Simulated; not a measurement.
# I(V) of Hf(0001) / 4.5 Å vacuum / Mg(0001), part 2 of 2

Wanted: I(V), the biased transmission and the potential profile of Hf(0001) / 4.5 Å vacuum / Mg(0001).

unnamed code; plane-wave DFT, LDA, PAW files; density and current solved under bias between two reservoirs (Landauer), atoms on ideal sites; PAW set soft_1 (the session's first sound run).

So far. Step 2 (The bias sweep): The biased cycles converged, and the potential of a lead differs from one period to the next by at most 157 meV, more than the few hundredths of an eV wanted.

**4. The same junction, with changed settings: output.current_voltage.fermi_cutoff = 24**

The run is repeated with changed settings as a check of sensitivity.

This step: plane-wave DFT, LDA, PAW files; density and current solved under bias between two reservoirs (Landauer), atoms on ideal sites; changed: output.current_voltage.fermi_cutoff = 24; PAW set soft_1.

Contents of input.yaml:

```yaml
crystal:
  lattice:
    - [3.1967, 0.0, 0.0]
    - [-1.59835, 2.7684234083, 0.0]
    - [0.0, 0.0, 64.8913391321]
  atoms:
    - { symbol: Hf, position: [0.3333333333, 0.6666666667, 0.107872639] }
    - { symbol: Hf, position: [0.6666666667, 0.3333333333, 0.1468439414] }
    - { symbol: Hf, position: [0.3333333333, 0.6666666667, 0.1858152438] }
    - { symbol: Hf, position: [0.6666666667, 0.3333333333, 0.2247865462] }
    - { symbol: Hf, position: [0.3333333333, 0.6666666667, 0.2637578486] }
    - { symbol: Hf, position: [0.6666666667, 0.3333333333, 0.302729151] }
    - { symbol: Hf, position: [0.3333333333, 0.6666666667, 0.3417004534] }
    - { symbol: Hf, position: [0.6666666667, 0.3333333333, 0.3806717557] }
    - { symbol: Hf, position: [0.3333333333, 0.6666666667, 0.4196430581] }
    - { symbol: Hf, position: [0.6666666667, 0.3333333333, 0.4586143605] }
    - { symbol: Mg, position: [0.6666666667, 0.3333333333, 0.527961057] }
    - { symbol: Mg, position: [0.3333333333, 0.6666666667, 0.5684239797] }
    - { symbol: Mg, position: [0.6666666667, 0.3333333333, 0.6088869024] }
    - { symbol: Mg, position: [0.3333333333, 0.6666666667, 0.649349825] }
    - { symbol: Mg, position: [0.6666666667, 0.3333333333, 0.6898127477] }
    - { symbol: Mg, position: [0.3333333333, 0.6666666667, 0.7302756703] }
    - { symbol: Mg, position: [0.6666666667, 0.3333333333, 0.770738593] }
    - { symbol: Mg, position: [0.3333333333, 0.6666666667, 0.8112015157] }
    - { symbol: Mg, position: [0.6666666667, 0.3333333333, 0.8516644383] }
    - { symbol: Mg, position: [0.3333333333, 0.6666666667, 0.892127361] }
kpoints:
  mp_grid: { grid: [7, 7, 1] }
hamiltonian:
  xc: lda
  pseudopotentials: { kind: paw, paw: { folder: soft_1 }, xc_functional: pbe }
scf:
  occupations: { method: fermi_dirac, width: 0.1 }
  max_iter: 80
output:
  current_voltage:
    leads: [[4, 6], [14, 16]]
    bias: [0.3, -0.3, 0.6, -0.6]
    kmesh: [20, 20]
    de: 0.036
    electrode_ends: [9, 10]
    fermi_cutoff: 24
  write_potential: true
  write_density: true
  volumetric_format: npy
```

Command:

```bash
> dft run input.yaml --threads 4 --pin off --max-ram 15360MiB --backend cpu --events-out ev --progress --plain --runs-dir out
```

Numbers of over 12 decimals in the logs are rounded to 6 here.

What it wrote:

```text
[...]
Crystal: 20 atoms, lattice volume = 574.277 Å³
Basis set: ecut = 420 eV, 11329 PW (Γ)
Bands: 216, of which v1, the nominal top of the filled ones, is band 180 counted from 1 (179 counted from 0)
Symmetry: 6 space group operations
[...]
k-points: 8 of 49 (time reversal used)
[...]
SCF iter   1: F=—  HF=-173799.592590 eV  |F-HF|=—  |Δ(HF+E_count)|=         —  Δρ=3.82e-2  dr2=4.74e3  ethr=3.10e-3  ⟨swp⟩=6.4  Hψ=6776  notcnv=0  defer=17
[...]
SCF iter  12: F=-173787.953388 eV  HF=-173787.953389 eV  |F-HF|=2.14e-8  |Δ(HF+E_count)|=   1.87e-8  Δρ=6.69e-7  dr2=2.77e-8  ethr=1.00e-12  ⟨swp⟩=33.0  Hψ=26710  notcnv=10
SCF 1 converged in 12 iterations: F = -173787.953388 eV  dr2 = 2.77e-8
[...]
bias +0 V, iteration  1: dr2 1.55e-1 eV, mean Fermi level 8.3033 eV
bias +0 V, iteration  2: dr2 2.25e-3 eV, mean Fermi level 8.3082 eV
bias +0 V, iteration  3: dr2 3.01e-4 eV, mean Fermi level 8.3087 eV
bias +0 V, iteration  4: dr2 9.14e-6 eV, mean Fermi level 8.3091 eV
bias +0 V, iteration  5: dr2 2.10e-6 eV, mean Fermi level 8.3092 eV
bias +0 V, iteration  6: dr2 2.96e-7 eV, mean Fermi level 8.3093 eV
bias +0 V, iteration  7: dr2 3.96e-8 eV, mean Fermi level 8.3094 eV
bias +0.3 V, iteration  1: dr2 4.76e1 eV, mean Fermi level 8.2629 eV
bias +0.3 V, iteration  2: dr2 7.15e0 eV, mean Fermi level 8.3013 eV
bias +0.3 V, iteration  3: dr2 5.53e-1 eV, mean Fermi level 8.3171 eV
bias +0.3 V, iteration  4: dr2 6.35e-3 eV, mean Fermi level 8.3216 eV
bias +0.3 V, iteration  5: dr2 9.88e-5 eV, mean Fermi level 8.3219 eV
bias +0.3 V, iteration  6: dr2 7.71e-5 eV, mean Fermi level 8.3218 eV
bias +0.3 V, iteration  7: dr2 5.17e-6 eV, mean Fermi level 8.3219 eV
bias +0.3 V, iteration  8: dr2 2.99e-7 eV, mean Fermi level 8.3219 eV
bias +0.3 V, iteration  9: dr2 5.30e-8 eV, mean Fermi level 8.3219 eV
bias -0.3 V, iteration  1: dr2 4.21e-2 eV, mean Fermi level 8.2979 eV
bias -0.3 V, iteration  2: dr2 1.19e-2 eV, mean Fermi level 8.2972 eV
bias -0.3 V, iteration  3: dr2 1.10e-3 eV, mean Fermi level 8.2975 eV
bias -0.3 V, iteration  4: dr2 6.54e-5 eV, mean Fermi level 8.2977 eV
bias -0.3 V, iteration  5: dr2 5.42e-6 eV, mean Fermi level 8.2976 eV
bias -0.3 V, iteration  6: dr2 3.54e-6 eV, mean Fermi level 8.2977 eV
bias -0.3 V, iteration  7: dr2 3.21e-8 eV, mean Fermi level 8.2977 eV
bias +0.6 V, iteration  1: dr2 1.80e-1 eV, mean Fermi level 8.3312 eV
bias +0.6 V, iteration  2: dr2 2.40e-2 eV, mean Fermi level 8.3318 eV
bias +0.6 V, iteration  3: dr2 3.63e-3 eV, mean Fermi level 8.3320 eV
bias +0.6 V, iteration  4: dr2 1.80e-4 eV, mean Fermi level 8.3322 eV
bias +0.6 V, iteration  5: dr2 1.20e-5 eV, mean Fermi level 8.3323 eV
bias +0.6 V, iteration  6: dr2 4.84e-6 eV, mean Fermi level 8.3323 eV
bias +0.6 V, iteration  7: dr2 7.42e-7 eV, mean Fermi level 8.3323 eV
bias +0.6 V, iteration  8: dr2 9.90e-8 eV, mean Fermi level 8.3323 eV
bias -0.6 V, iteration  1: dr2 4.00e-1 eV, mean Fermi level 8.2894 eV
bias -0.6 V, iteration  2: dr2 1.63e-1 eV, mean Fermi level 8.2880 eV
bias -0.6 V, iteration  3: dr2 2.65e-2 eV, mean Fermi level 8.2900 eV
bias -0.6 V, iteration  4: dr2 1.26e-3 eV, mean Fermi level 8.2905 eV
bias -0.6 V, iteration  5: dr2 4.23e-4 eV, mean Fermi level 8.2903 eV
bias -0.6 V, iteration  6: dr2 8.01e-5 eV, mean Fermi level 8.2905 eV
bias -0.6 V, iteration  7: dr2 4.93e-6 eV, mean Fermi level 8.2905 eV
bias -0.6 V, iteration  8: dr2 3.75e-6 eV, mean Fermi level 8.2905 eV
bias -0.6 V, iteration  9: dr2 1.41e-7 eV, mean Fermi level 8.2905 eV
bias -0.6 V, iteration 10: dr2 7.45e-9 eV, mean Fermi level 8.2905 eV
transmission: 163 of 1628 steps passed
transmission: 326 of 1628 steps passed
[...]
transmission: 1628 of 1628 steps passed
[...]
SCF converged after 12 iterations
Free energy (F): -173787.953388 eV
[...]
Internal energy: -173787.443336 eV  (E = F + TS)
E sigma→0 (E₀):  -173787.698362 eV
Entropy (-TS):   -0.510053 eV (-25.503 meV/atom)
Fermi energy:    8.308500 eV
[...]
--- Band table (eV; the first three rows and the last of 8) ---
  k-point 0: bands = [... 176 lower, 8.6401, 8.7730, 8.9169, 9.0047, 9.2065, 9.2217, 9.2217, 9.2301, ... 32 higher]
  k-point 1: bands = [... 176 lower, 8.2801, 8.3387, 8.4689, 8.5270, 8.5710, 8.6981, 8.7635, 8.8480, ... 32 higher]
  k-point 2: bands = [... 176 lower, 7.7195, 7.7933, 7.8081, 8.1250, 8.2086, 8.4615, 8.6559, 8.7185, ... 32 higher]
  k-point 7: bands = [... 176 lower, 8.0508, 8.1619, 8.2060, 8.2805, 8.3952, 8.4094, 8.5274, 8.5451, ... 32 higher]
--- Current–voltage curve ---
[...]
electrodes : end at 29.76 and 34.26 Å
  density    : 260 bands, filled at a thermal energy of 1.000e-1 eV; current at 300 K
[...]
-0.3    -2.4809e-6          -3.1615e-6           -2.4832e-6       2.3171e-9     -0.226          -1.30e-3          117.7   7
[...]
-0.6    -5.6870e-6          -6.5567e-6           -5.6939e-6       6.6620e-8     -0.452          -4.79e-3          157.4   10
  At 0 V the conductance is 1.0208e-5 S, 1.1535e14 S/m².
```

The job ended after 25 min (4 threads of Arm Neoverse V1, shared host; peak memory 3.3 GiB).

Numbers from this step:

```
current at 0.6 V : 7.03e-6 A
```

Cell area 8.850 Å². The current through one cell, I by bias:

```
bias (V)  current through one cell, I (μA)
  -0.600                             -5.69
  -0.300                             -2.48
   0.000                                 0
   0.300                              3.11
   0.600                              7.03
```

Curves for up to five of the biases; the window between the two Fermi levels is ±V/2. The transmission per spin, zone mean by energy, zero at the mean Fermi level; read off at these points:

```
energy (eV)     0 V  0.3 V  -0.3 V  0.6 V  -0.6 V
      -0.90       -      -       -  0.289   0.266
      -0.80       -      -       -  0.240   0.170
      -0.70       -  0.222   0.155  0.218   0.131
      -0.60   0.140  0.194  0.0988  0.233  0.0608
      -0.50   0.111  0.176  0.0615  0.260  0.0484
      -0.47   0.129  0.163  0.0679  0.265  0.0535
      -0.40   0.130  0.147   0.100  0.213  0.0871
      -0.36   0.134  0.138   0.106  0.210  0.0917
      -0.30   0.129  0.144   0.104  0.174   0.117
      -0.20   0.117  0.148   0.124  0.157   0.123
      -0.10   0.130  0.135   0.117  0.168  0.0988
       0.00   0.137  0.139   0.104  0.140  0.0938
       0.10   0.112  0.131   0.101  0.137   0.113
       0.20  0.0974  0.112   0.125  0.153   0.153
       0.30   0.165  0.152   0.171  0.130   0.193
       0.40   0.238  0.211   0.252  0.145   0.219
       0.50   0.277  0.239   0.263  0.188   0.222
       0.60   0.279  0.277   0.256  0.229   0.229
       0.70       -  0.287   0.271  0.261   0.266
       0.76       -  0.295   0.295  0.278   0.242
       0.80       -      -       -  0.284   0.237
       0.90       -      -       -  0.334   0.178
```

The open channels of the leads at 0 V, zone mean by energy, zero at the Fermi level:

```
energy (eV)  channels left  channels right
     -0.648            1.2           0.902
     -0.612           1.03           0.917
     -0.576          0.945           0.828
     -0.540          0.675           0.843
     -0.504          0.615           0.858
     -0.468          0.555           0.858
     -0.432          0.465           0.917
     -0.396          0.345           0.917
     -0.360          0.465           0.887
     -0.324          0.525           0.917
     -0.288          0.465           0.873
     -0.252           0.51           0.873
     -0.216          0.555           0.812
     -0.180          0.465           0.873
     -0.144            0.6           0.963
     -0.108          0.615           0.948
     -0.072           0.66           0.917
     -0.036          0.615           0.978
      0.000          0.675           0.963
      0.036           0.74           0.978
      0.072           0.71           0.993
      0.108          0.725           0.993
      0.144          0.785           0.993
      0.180          0.905            1.01
      0.216          0.905           0.917
      0.252           1.02            1.10
      0.288           1.05            1.07
      0.324           1.08            1.07
      0.360           1.19            1.07
      0.396           1.13            1.19
      0.432           1.25            1.20
      0.468           1.35            1.16
      0.504           1.28            1.17
      0.540           1.25            1.17
      0.576           1.29            1.14
      0.612           1.32            1.14
      0.648           1.28            1.20
```

The Hartree potential energy less that at 0 V, planar mean by z:

```
z (Å)  0.3 V (eV)  -0.3 V (eV)  0.6 V (eV)  -0.6 V (eV)
  0.0      0.0228      -0.0256      0.0418       -0.046
  2.5      0.0980       -0.101       0.193       -0.197
  5.0       0.162       -0.163       0.321       -0.320
  7.5       0.163       -0.161       0.323       -0.318
 10.0       0.162       -0.162       0.322       -0.319
 12.5       0.161       -0.160       0.320       -0.316
 15.0       0.155       -0.155       0.309       -0.305
 17.5       0.150       -0.145       0.299       -0.281
 20.0       0.133       -0.128       0.264       -0.248
 22.5       0.113       -0.110       0.222       -0.213
 25.0       0.100      -0.0988       0.202       -0.196
 27.5      0.0350      -0.0368      0.0740      -0.0885
 30.0     0.00527      -0.0303     0.00810      -0.0889
 32.5     -0.0811       0.0675      -0.167        0.101
 35.0      -0.108        0.109      -0.207        0.216
 37.5      -0.105        0.108      -0.189        0.212
 40.0      -0.103        0.112      -0.193        0.225
 42.5      -0.109        0.118      -0.214        0.242
 45.0      -0.109        0.116      -0.223        0.237
 47.5      -0.119        0.119      -0.243        0.242
 50.0      -0.126        0.125      -0.257        0.254
 52.5      -0.132        0.131      -0.268        0.265
 55.0      -0.135        0.134      -0.273        0.272
 57.5      -0.139        0.137      -0.282        0.279
 60.0      -0.121        0.117      -0.246        0.240
 62.5     -0.0493       0.0467      -0.103       0.0993
```

The conductance at 0 V is unchanged within 0.05 %.

**5. Results**

| Property | Result |
| --- | --- |
| conductance at 0 V | 1.2e14 S/m² |
| current density at -0.6 V | -6.43e13 A/m² |
| current density at -0.3 V | -2.80e13 A/m² |
| current density at 0.3 V | 3.52e13 A/m² |
| current density at 0.6 V | 7.93e13 A/m² |
| voltage drop at 0.6 V | 0.437 V |

**Reading.** The junction passes 7.9e13 A/m² at 0.6 V and has a conductance of 1.2e14 S/m² at 0 V. With 0.13 G0 per surface cell the junction lies between tunnelling and contact. 72.9 % of the bias falls between the cuts in the two leads at 0.6 V, the rest at the reservoirs. From 0.3 to 0.6 V in size, I/V changes by a factor of 1.1 on the positive branch (near linear) and 1.1 on the negative one (near linear). At ±0.6 V the two directions differ by 23 % (3.7 % on the half mesh), too little to show a rectification. The leads' potential fails to repeat by up to 157 meV, more than the few hundredths of an eV wanted. On every other k-point the current differs by up to 27 % (at -0.3 V), so the mesh isn't converged. Spin-orbit coupling is left out, which matters for Hf. Mg(0001) is compressed by 0.39 % in plane to fit Hf(0001), at its own atomic volume.

[Logs are printed without paths, hosts, clocks, repeated set-up lines and the standing remarks that a program may print on its own settings, such as how far it seeks lower states.]

[Hosts, paths, dates, database ids (printed as entryN), source tags and the programs' standing remarks are cut or masked in the printed files.]
